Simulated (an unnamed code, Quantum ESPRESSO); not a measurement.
# Vacuum-level step, gap and interlayer charge of a hydrogenated silicon carbide bilayer (H-SiC-H, chair, AB stacking)

## Problem

A single sheet of silicon carbide, buckled like a chair and capped with hydrogen on both sides, has silicon on one face and carbon on the other. It therefore carries a dipole, and an electron at rest just outside one face has a different energy from one outside the other. The two faces then have different work functions, which matters for a contact or for separating electrons from holes. Stacking sheets the same way up should enlarge the effect.

This layer is treated as a hypothetical material: its cell was built from a structure type and relaxed with the code of [2], and the runs of [1] take over that geometry without relaxing it again. The relaxation itself is left out here, and the functional and dispersion correction named under [2] should not be taken to hold for it. Two such sheets are laid on each other in AB stacking. "Up" is the direction of the normal along which the dipole is counted.

| quantity | symbol | value | unit | origin |
| --- | --- | --- | --- | --- |
| dipole of a cell of the monolayer along the upward normal | $p$ | −0.08095 | e Å | computed [1] |
| area of its cell | $A$ | 8.447 | Å² | computed [1] |
| distance between its outer atomic planes | $t$ | 3.179 | Å | computed [1] |
| sheets in the stack | $n$ | 2 | – | from the cell |
| distance between the mid-planes of neighbouring sheets | $d$ | 4.720 | Å | computed [2] |
| dipole per unit field of the monolayer's cell, small fields | $\alpha$ | 0.1595 | e Å²/V | computed [1] |
| computed step of the stack | $\Delta_n^{ref}$ | 3.429 | eV | computed [2] |
| gap of the monolayer | $E_{g,1}$ | 3.790 | eV | computed [1] |
| area of the stack's cell | $A_s$ | 8.284 | Å² | computed [2] |

[1] Computed: Quantum ESPRESSO 7.5, plane-wave DFT, PBEsol, GBRV ultrasoft pseudopotentials.

[2] Computed: unnamed code, plane-wave DFT, PBEsol-D3(BJ), unnamed-code PAW.

Constants: $\varepsilon_0$ = 8.8542×10⁻¹² F/m; $e$ = 1.6022×10⁻¹⁹ C; $c$ = 2.9979×10⁸ m/s.

(a) Derive the step in the vacuum level across one sheet, and evaluate it. What mean field would it mean over the span of the atoms?

(b) What step and what gap are expected of two sheets stacked the same way up?

(c) How much charge must move between the two layers to turn the expected step into the computed one, and how seriously should that charge be taken?

## Solution

### The potential across a neutral dipole sheet

Let $\bar\rho(z)$ be the charge density averaged over the plane of the layer. Poisson's equation for the averaged potential is

$$\frac{d^2\phi}{dz^2}=-\frac{\bar\rho(z)}{\varepsilon_0}.$$

With no field below the layer, one integration gives

$$\frac{d\phi}{dz}=-\frac{Q(z)}{\varepsilon_0},\qquad Q(z)=\int_{-\infty}^{z}\bar\rho(z')\,dz'.$$

The layer is neutral, so $Q$ vanishes above it as well, and so does the field. A second integration, done by parts, gives the step:

$$\phi(\infty)-\phi(-\infty)=-\frac{1}{\varepsilon_0}\int Q\,dz=-\frac{1}{\varepsilon_0}\Big(\big[zQ\big]_{-\infty}^{\infty}-\int z\bar\rho\,dz\Big)=\frac{p}{\varepsilon_0A}.$$

The last integral is the dipole per area, $p/A$. This is Helmholtz's relation. An electron has charge $-e$, so its vacuum level changes by

$$\Delta_1=-\frac{e\,p}{\varepsilon_0A}$$

and is lower on the side to which the dipole points.

For lengths in ångström and charges in $e$, the permittivity becomes

$$\tilde\varepsilon_0=\frac{8.8542\times10^{-12}}{1.6022\times10^{-19}}\times10^{-10}=0.005526\ e/(\text{V Å}).$$

The factor $10^{-10}$ converts from a metre to an ångström. Then

$$\Delta_1=-\frac{-0.08095}{0.005526\times8.447}=1.734\ \text{eV}.$$

The dipole points down, and the vacuum level is higher above the layer than below it. In debye, with $1\ \text{D}=10^{-21}/c$ C m, the dipole is

$$p_D=(-0.08095)(1.6022\times10^{-19})(10^{-10})(2.9979\times10^{8})(10^{21})=-0.389\ \text{D}.$$

This modest dipole makes a large step because the cells are so small and closely packed. Spread over the distance between the outer atomic planes, the step means a field of

$$F_{in}=\frac{1.734}{3.179}\times10=5.45\ \text{V/nm},$$

where the factor 10 converts V/Å to V/nm. This is an average over a field that varies strongly from atom to atom. It frees no carriers, since the whole drop across one sheet is smaller than its gap.

### Two sheets: a staircase of levels

The first approximation is that each sheet keeps its own charge density in the stack. The field outside an ideal dipole sheet is zero, so neither sheet polarises the other. Each sheet is neutral, so its dipole does not depend on its height, and the dipoles add:

$$\Delta_n=n\Delta_1=2\times1.734=3.468\ \text{eV}.$$

The second approximation is that the bands of a sheet shift rigidly with the potential and do not mix with those of its neighbour. Counted from below, sheet $j$ has its edges at $E_v+(j-1)\Delta_1$ and $E_c+(j-1)\Delta_1$. The highest valence edge belongs to the top sheet and the lowest conduction edge to the bottom one, so that

$$E_{g,n}=E_{g,1}-(n-1)|\Delta_1|=3.790-1.734=2.06\ \text{eV}.$$

### The charge that would account for the missing step

Suppose $q$ electrons per cell move from the mid-plane of the lower sheet to that of the upper one. Between these planes there is a field $q/(\varepsilon_0A)$ pointing up, and without screening the electron's energy would rise by $q\,d/(\varepsilon_0A)$, in eV for $q$ in $e$.

The field acts on the upper half of the lower sheet and the lower half of the upper sheet. If the response is local, these halves together polarise like one whole sheet, with dipole $\alpha q/(\varepsilon_0A)$. By Helmholtz's relation this takes back a step of $q\,\ell/(\varepsilon_0A)$, with

$$\ell=\frac{\alpha}{\varepsilon_0A}=\frac{0.1595}{0.005526\times8.447}=3.417\ \text{Å}.$$

The effective plate distance is therefore

$$d_{eff}=d-\ell=4.720-3.417=1.30\ \text{Å}.$$

Each of the $n-1$ gaps between sheets contributes $q\,d_{eff}/(\varepsilon_0A)$. Setting their sum equal to the difference between the computed and the expected step gives

$$q=\frac{(\Delta_n^{ref}-\Delta_n)\,\varepsilon_0A}{(n-1)\,d_{eff}}=\frac{(3.429-3.468)\times0.005526\times8.447}{1\times1.30}=-0.00140\ e.$$

The minus sign means that electrons move down, from the upper sheet to the lower. As a sheet density, with $1\ \text{Å}^{-2}=10^{16}\ \text{cm}^{-2}$,

$$n_s=\frac{0.00140}{8.447}\times10^{16}=1.66\times10^{12}\ \text{cm}^{-2}.$$

These are not free carriers, because the staircase leaves a gap. A real shift of this kind would have to come from overlap and polarisation where the two layers meet.

### What the full calculation says

| quantity | by hand | reference | unit | hand value less reference |
| --- | --- | --- | --- | --- |
| vacuum step of the stack | 3.468 | 3.429 (a) | eV | +0.039 (+1.1 %) |
| gap of the stack (a negative value means overlapping bands) | 2.06 | 2.18 (a) | eV | −0.12 |

(a) Full calculation, as in [2].

The reference is a density-functional calculation of the whole stack, not a measurement. Its run warned that the exchange–correlation potential is rough where the density is thin, and how far this touches the step is not known. For one sheet, Helmholtz's relation is an identity, so the open question is whether the steps of two sheets add. The comparison does not test this alone, because the single sheet and the stack also differ in code, pseudopotentials and geometry. A step of the single sheet computed with the code of [2] is left out here.

The two values agree to about 1 %, but this does not show that the steps add so closely. The stack's cell has an area of 8.284 Å², about 2 % less than that of the single sheet. Stacking need not be the reason, since the two cells cannot be assumed to come from the same functional and dispersion correction. At a fixed dipole per cell, the smaller area would raise the expected step by about 0.07 eV, which is more than the whole difference found. The shortfall would then be about 0.1 eV and the inferred charge about 0.004 $e$. The dipole would change with the geometry too, by an amount not known here.

The result is therefore consistent with steps that add to a few per cent, but errors that cancel could produce it as well. Additivity cannot be taken for granted either, as the facing hydrogen planes are only $d-t$, or about 1.5 Å, apart. A clean test needs a single sheet in the geometry it has within the stack, computed with the code and settings of [2].

The answer to (c) is about one thousandth of an electron per cell at face value. Neither its size nor its direction is secured, because the difference in step also contains the change of geometry and code. It restates the small difference in step through a plate model and is no independent evidence of transfer.

The staircase gap is 0.12 eV too small. The full calculation shows that the valence tops of the two layers lie about 0.1 eV closer together than one full step $\Delta_1$, while the gap within the lower layer stays close to that of a single one. Most of the miss therefore lies in the spacing between the levels of the two layers, not in the gap within a layer. The cause stays open: bands that do not shift rigidly, a changed dipole where the sheets meet, and the change of geometry and code could each alter this spacing.

The model must fail in a thicker stack. The ratio $E_{g,1}/\Delta_1$ is 2.19, so the staircase survives a third sheet and closes at the fourth. Free carriers then cross the stack and the steps no longer add. Semilocal functionals give too small a gap, so a real stack should hold out longer.

### The limiting input

For the step, the limiting input is the dipole per area, $p/A$, to which $\Delta_n$ is proportional. A doubt of 5 %, reasonable for a semilocal dipole, means nearly 0.2 eV in the step of two sheets and nearly 0.1 eV in the fall of the gap.

The charge suffers far more, because it rests on a small difference of two large steps: every 0.03 eV of error in that difference shifts $q$ by about 0.001 $e$. Whatever the change of geometry and code does to the step enters that difference in full. For the gap of a real stack the weakest input is $E_{g,1}$, whose error, commonly 1 eV or more at this level for a wide-gap sheet, passes into the result in full.

Wall times in the study that this comes from, which may hold more runs than are used here (SiH2C), on shared hosts:

| program | run | level | atoms | k-mesh | cutoff | hardware | runs | wall time |
| --- | --- | --- | --- | --- | --- | --- | --- | --- |
| unnamed code | SCF, bands and DOS | PBEsol-D3(BJ) | 8 | 18×18×1 | 420 eV | 4 threads of Arm Neoverse V1 | 1 | 36 s |
| unnamed code | relaxation of atoms | PBEsol-D3(BJ) | 8 | 12×12×1 | 420 eV | 4 threads of Arm Neoverse V1 | 2 | 7.8 to 7.9 s each |
| unnamed code | cell relaxation | PBE | 4 | 12×12×1 | 420 eV | 2 threads of Arm Neoverse N1 | 1 | 19 s |

Each time is that of one step. Some steps read the files of earlier runs, which need not all be listed here.
